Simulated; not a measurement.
## Quasiparticle gap of HfS2 (1T monolayer)

Aim: the quasiparticle gap of HfS2 (1T monolayer), starting from PBEsol.

Calculated with an electronic-structure code; PBEsol, then G0W0 on it, plane waves, PAW.

Report form: the programs' logs are mostly left out.

### 1. Set-up

The cell holds 3 atoms: 1 Hf and 2 S. Cell: a = 3.576 Å, b = 3.576 Å, c = 29.000 Å, α = 90.0°, β = 90.0°, γ = 120.0°. Vacuum lies along c.

The structure was relaxed with PBEsol-D3(BJ). The runs that relaxed it are not among those shown. Spin-orbit coupling is left out unless a step names it. The Coulomb interaction is cut off across the vacuum.

The logs state that the PAW files were generated under PBE.

### 2. Bands along the symmetry lines

Levels along a band path and on the mesh show where this functional puts the band edges.

This step: DFT, PBEsol, plane waves, PAW; PAW set soft_1.

Input file input.yaml:

```yaml
crystal:
  lattice:
    - [3.5757620417, 0.0, 0.0]
    - [-1.7878810208, 3.096700766, 0.0]
    - [0.0, 0.0, 29.0]
  atoms:
    - { symbol: Hf, position: [0.0, 0.0, 0.5] }
    - { symbol: S, position: [0.3333333333, 0.6666666667, 0.5500613961] }
    - { symbol: S, position: [0.6666666667, 0.3333333333, 0.4499386039] }
  periodic: [true, true, false]
kpoints:
  mp_grid: { grid: [6, 6, 1] }
  band_path:
    path:
      - [0, 0, 0]
      - [0.5, 0, 0]
      - [0.3333333333333, 0.3333333333333, 0]
      - [0, 0, 0]
    npoints: 10
hamiltonian:
  xc: pbesol
  pseudopotentials: { kind: paw, paw: { folder: soft_1 }, xc_functional: pbe }
scf:
  occupations: { method: fermi_dirac, width: 0.02 }
  n_extra_bands: 5
output:
  eigenvalues: true
  write_density: true
  write_potential: true
  elf: true
  volumetric_format: npy
```

On the command line:

```console
$ dft run input.yaml --threads 4 --pin off --max-ram 17510MiB --backend cpu --events-out ev --progress --plain --runs-dir out
```

Elapsed: 2.9 s, on 4 threads of Arm Neoverse V1, shared host; peak memory 0.56 GiB.

This step gave:

| Property | Result |
| --- | --- |
| filled bands | 19 |
| gap | 1.023 eV |
| valence top at | Γ |
| conduction bottom at | M |
| least direct gap | 1.940 eV |
| cell height | 29.00 Å |
| thickness between outer atoms | 2.904 Å |
| ionisation potential (top face) | 6.241 eV |
| electron affinity (top face) | 5.218 eV |

Over mesh and path the gap is 1.023 eV, from k = Γ to k = (0.500, 0.000, 0.000). The least direct gap found is 1.940 eV, at k = Γ. The program's warnings for this run: xc potential rough in thin density.

Electronic bands along the path, in eV, zero at the top of the highest nominally filled band:

| point | band 16 | band 17 | band 18 | band 19 | band 20 | band 21 | band 22 | band 23 |
| --- | --- | --- | --- | --- | --- | --- | --- | --- |
| Γ | -2.73 | -1.05 | 0.00 | 0.00 | 1.94 | 1.94 | 2.64 | 5.32 |
| halfway | -2.60 | -2.48 | -0.96 | -0.66 | 1.47 | 3.31 | 3.59 | 5.04 |
| M | -2.56 | -2.53 | -1.43 | -1.09 | 1.02 | 4.18 | 4.30 | 6.09 |
| halfway | -2.59 | -2.39 | -2.06 | -1.51 | 1.94 | 3.91 | 3.95 | 5.61 |
| K | -3.67 | -2.03 | -2.03 | -1.94 | 2.75 | 3.56 | 3.56 | 5.96 |
| halfway | -2.93 | -2.23 | -1.71 | -0.69 | 2.27 | 2.54 | 4.12 | 4.99 |
| Γ | -2.73 | -1.05 | 0.00 | 0.00 | 1.94 | 1.94 | 2.64 | 5.32 |

ELF in the ca plane at fractional y = 0.000, with atoms of Hf within 0.2 Å of it. It is the smooth field of the valence electrons, not physical close to the nuclei.

Ten even steps from '0' (0.00) to '9' (0.85), each cell a mean:
```
00000000000000000000105999720100000000000000
00000000000000000023322577413321000000000000
00000000000000001357773111257764200000000000
00000000000000013578997422589986410000000000
00000000000000013689998523689987420000000000
00000000000000002478886211478875310000000000
00000000000000000135642343235642100000000000
00000000000000000011213899611210000000000000
00000000000000000000005999820000000000000000
```
Columns run along c (16.0 Å, from fractional 0.20 to 0.75 of the cell), rows up along a (3.6 Å). Atoms in or near the plane, at fractional coordinates: Hf at (0.50, 0.00).

Electrostatic potential energy in the ca plane at fractional y = 0.000, with atoms of Hf within 0.2 Å of it. With pseudopotentials it is smooth inside the atoms' cores, unlike the true potential.

Ten even steps from '0' (-34 eV) to '9' (0 eV), each cell a mean:
```
99999999999999999999861000047999999999999999
99999999999999999999874100268999999999999999
99999999999999999999887655678899999999999999
99999999999999999998778888887889999999999999
99999999999999999998778888887789999999999999
99999999999999999998888777788899999999999999
99999999999999999999886322578999999999999999
99999999999999999999872000058999999999999999
99999999999999999999861021037999999999999999
```
Columns run along c (16.0 Å, from fractional 0.20 to 0.75 of the cell; values clipped at the 3rd and 97th percentile), rows up along a (3.6 Å). Atoms in or near the plane, at fractional coordinates: Hf at (0.50, 0.00).

### 3. One-shot GW

G0W0 replaces the xc potential by a self-energy built once from the orbitals of the start. Levels are corrected in the window of bands that the input names, at points of the mesh.

This step: G0W0 on PBEsol, plane waves, PAW; PAW set soft_1.

input.yaml, the sections that differ from step 2:

```yaml
kpoints:
  mp_grid: { grid: [6, 6, 1] }
scf:
  occupations: { method: fixed }
  convergence: { dr2_threshold: 1.0e-10 }
gw:
  n_empty_bands: 473
  ecut_chi: 75.0
  qp_bands: [v2, c2]
  qp_kpoints: band_edges
  screening: { model: contour_deformation }
# crystal, hamiltonian: as in step 2
# output: removed
```

It took 2.9 min on 4 threads; peak memory 2.9 GiB; 11 min of CPU time.

Numbers from this step:

| Item | Value |
| --- | --- |
| bands summed | 492 |
| plane waves in the screening matrix | 515 |
| q-points in the mesh | 36 |
| G0W0 gap over the corrected points | 2.217 eV |
| k of the valence top | 0, 0, 0 |
| k of the conduction bottom | 0, -0.5, 0 |
| starting gap on the mesh | 1.023 eV |
| Z at the valence top | 0.7233 |
| Z at the conduction bottom | 0.7329 |
| least direct G0W0 gap over the corrected points | 3.268 eV |

Over all 7 irreducible mesh points the G0W0 gap is 2.217 eV, from k = Γ to k = (0.000, -0.500, 0.000). The PBEsol gap of this run on the mesh is 1.023 eV. The two states that bound the G0W0 gap lie that far apart at the start, so the correction of the gap is 2.217 − 1.023 = +1.194 eV.

Labels follow the order of the start: v1 is the top filled band, c1 the lowest empty one; levels that stay degenerate share a row, the window can cut a multiplet, doubted levels are not marked in this list, bands outside the window were not corrected, and the list may be a part of the corrected levels. Levels before and after the correction, in eV, zero at the valence-band top of each column:

|  | conduction bottom | valence top |
| --- | --- | --- |
| Kohn-Sham | 1.02 | 0.00 |
| G0W0 | 2.22 | 0.00 |

|  | level | occupation | energy (eV) |
| --- | --- | --- | --- |
| Kohn-Sham | Γ v2-v1 | 2 | 0.000 |
| Kohn-Sham | Γ c1-c2 | 0 | 1.940 |
| Kohn-Sham | (0 -0.5 0) v2 | 2 | -1.427 |
| Kohn-Sham | (0 -0.5 0) v1 | 2 | -1.086 |
| Kohn-Sham | (0 -0.5 0) c1 | 0 | 1.023 |
| Kohn-Sham | (0 -0.5 0) c2 | 0 | 4.181 |
| G0W0 | Γ v2-v1 | 2 | 0.000 |
| G0W0 | Γ c1-c2 | 0 | 3.268 |
| G0W0 | (0 -0.5 0) v2 | 2 | -1.531 |
| G0W0 | (0 -0.5 0) v1 | 2 | -1.167 |
| G0W0 | (0 -0.5 0) c1 | 0 | 2.217 |
| G0W0 | (0 -0.5 0) c2 | 0 | 5.592 |

The parts of the quasiparticle energy for the two states that bound the G0W0 gap, in eV on the run's own scale (QP = start + Σx + Σc − Vxc, with Σc at the quasiparticle energy):

| edge | k | band | start | Σx | Σc | Vxc | Z | QP |
| --- | --- | --- | --- | --- | --- | --- | --- | --- |
| valence top | Γ | 18 | −6.241 | −18.665 | 1.736 | −16.430 | 0.723 | −6.739 |
| conduction bottom | (0.000, -0.500, 0.000) | 20 | −5.218 | −10.369 | −3.662 | −14.727 | 0.733 | −4.522 |

### 4. Spin-orbit coupling in PBEsol

This run has two-component orbitals with spin-orbit coupling.

This step: DFT, PBEsol with spin-orbit coupling, plane waves, PAW; PAW set soft_1.

Input file input.yaml:

```yaml
crystal:
  lattice:
    - [3.5757620417, 0.0, 0.0]
    - [-1.7878810208, 3.096700766, 0.0]
    - [0.0, 0.0, 29.0]
  atoms:
    - { symbol: Hf, position: [0.0, 0.0, 0.5] }
    - { symbol: S, position: [0.3333333333, 0.6666666667, 0.5500613961] }
    - { symbol: S, position: [0.6666666667, 0.3333333333, 0.4499386039] }
  periodic: [true, true, false]
kpoints:
  mp_grid: { grid: [6, 6, 1] }
  band_path:
    path: [[0.0, 0.0, 0.0], [0.5, 0.0, 0.0], [0.3333333333, 0.3333333333, 0.0]]
    npoints: 1
hamiltonian:
  xc: pbesol
  pseudopotentials: { kind: paw_fr, paw: { folder: soft_1 }, xc_functional: pbe }
scf:
  occupations: { method: fermi_dirac, width: 0.02 }
  n_extra_bands: 10
magnetization:
  noncollinear: true
  spin_orbit: true
output:
  eigenvalues: true
```

Wall time 11 s (4 threads); peak memory 1.2 GiB; 39 s of CPU time.

This step gave:

```
gap                             : 0.9603 eV
valence top at                  : Γ
conduction bottom at            : M
least direct gap                : 1.849 eV
cell height                     : 29.00 Å
thickness between outer atoms   : 2.904 Å
ionisation potential (top face) : 6.172 eV
electron affinity (top face)    : 5.212 eV
```

Over mesh and listed points the gap is 0.960 eV, from k = Γ to k = (0.500, 0.000, 0.000). The least direct gap found is 1.849 eV, at k = Γ. PBEsol+SOC against PBEsol: 0.960 − 1.023 = −0.063 eV, with the same mesh, set of files (read in its fully relativistic form for the spin-orbit run) and cutoff, and both edges at the same k points. The spin-orbit run sees mesh and listed points alone, so its gap is an upper bound: the coupling can move an edge off these points, and the change over the zone, its sign included where it is small, is not known.

### 5. Side by side

Each gap is the least one over the points named; times are wall times on shared hosts, not benchmarks. A G0W0 time includes the run's own self-consistent start. Runs with listed points see these and the mesh alone, so an edge that moves elsewhere is missed. Rows marked * are further runs, not shown as steps, whose inputs differ from the G0W0 step on the same start in the columns given; solver thresholds can differ too. Symmetry makes (0.500, 0.000, 0.000) and (0.000, -0.500, 0.000) one point.

| level | mesh | files, cutoff | bands summed, screening | points | gap (eV) | valence top | conduction bottom | least direct gap (eV) | time |
| --- | --- | --- | --- | --- | --- | --- | --- | --- | --- |
| PBEsol | 6×6×1 | soft_1 PAW, 420 eV | - | mesh and path | 1.023 | Γ | (0.500, 0.000, 0.000) | 1.940 | 2.9 s |
| PBEsol+SOC | 6×6×1 | soft_1 PAW, 420 eV | - | mesh and listed points | 0.960 | Γ | (0.500, 0.000, 0.000) | 1.849 | 11 s |
| G0W0@PBEsol* | 6×6×1 | soft_1 PAW, 420 eV | 210, 41 eV | all 7 irreducible mesh points | 2.139 | Γ | (0.000, -0.500, 0.000) | 3.211 | 37 s |
| G0W0@PBEsol | 6×6×1 | soft_1 PAW, 420 eV | 492, 75 eV | all 7 irreducible mesh points | 2.217 | Γ | (0.000, -0.500, 0.000) | 3.268 | 2.9 min |

### 6. Results

```
PBEsol gap over mesh and path                      : 1.023 eV, from k = Γ to k = (0.500, 0.000, 0.000)
G0W0@PBEsol gap over all 7 irreducible mesh points : 2.217 eV, from k = Γ to k = (0.000, -0.500, 0.000)
PBEsol+SOC gap over mesh and listed points         : 0.960 eV
GW settings                                        : 6×6×1 mesh, 473 empty bands, screening to 75 eV, PAW set soft_1 files
known limits                                       : finite bands, screening cutoff and k mesh; no spin-orbit coupling in G0W0
```

Over all 7 irreducible mesh points the G0W0 gap is 2.217 eV, from k = Γ to k = (0.000, -0.500, 0.000). The PBEsol gap of this run on the mesh is 1.023 eV. The two states that bound the G0W0 gap lie that far apart at the start, so the correction of the gap is 2.217 − 1.023 = +1.194 eV. The valence state moves by −6.739 − (−6.241) = −0.498 eV and the conduction state by −4.522 − (−5.218) = +0.696 eV, on the run's own scale; with 210 bands the edge states move by −0.208 and +0.908 eV, so the split between the edges depends on the bands and cutoff. Both edges that PBEsol shows over mesh and path lie at k points where levels were corrected. Levels at other points were not corrected, so a lower G0W0 gap elsewhere in the zone is not ruled out. From 210 bands and 41 eV to 492 bands and 75 eV the gap moves by 2.217 − 2.139 = +0.078 eV; bands and screening cutoff rise together, so their parts are not told apart. Two runs can't test a law of convergence, so the limit is not known. PBEsol+SOC against PBEsol: 0.960 − 1.023 = −0.063 eV, with the same mesh, set of files (read in its fully relativistic form for the spin-orbit run) and cutoff, and both edges at the same k points. The spin-orbit run sees mesh and listed points alone, so its gap is an upper bound: the coupling can move an edge off these points, and the change over the zone, its sign included where it is small, is not known. What spin-orbit coupling does to the G0W0 levels was not computed, so no sum with the G0W0 gap is formed. The G0W0 runs are scalar-relativistic. No pair of G0W0 runs that differ in the mesh alone is shown (6×6×1 is a supercell whose nearest images lie 21 Å apart), so the error from the mesh is not known here. G0W0 is shown with one set of atomic data (soft_1 PAW), so the error from the files is not known here.

[Paths, hosts, dates, memory and timing lines, banners, echoed tables and standing remarks are left out of the program output.]

[Logs are printed without paths, hosts, clocks, repeated set-up lines and the standing remarks that a program may print on its own settings, such as how far it seeks lower states.]

[Runs of the session that timed out or met a known fault of the program may be left out.]

[Cells called generated may have been cut or substituted from an entry of the Crystallography Open Database or the Materials Project.]

[Hosts, paths, dates, database ids (printed as entryN), source tags and the programs' standing remarks are cut or masked in the printed files.]
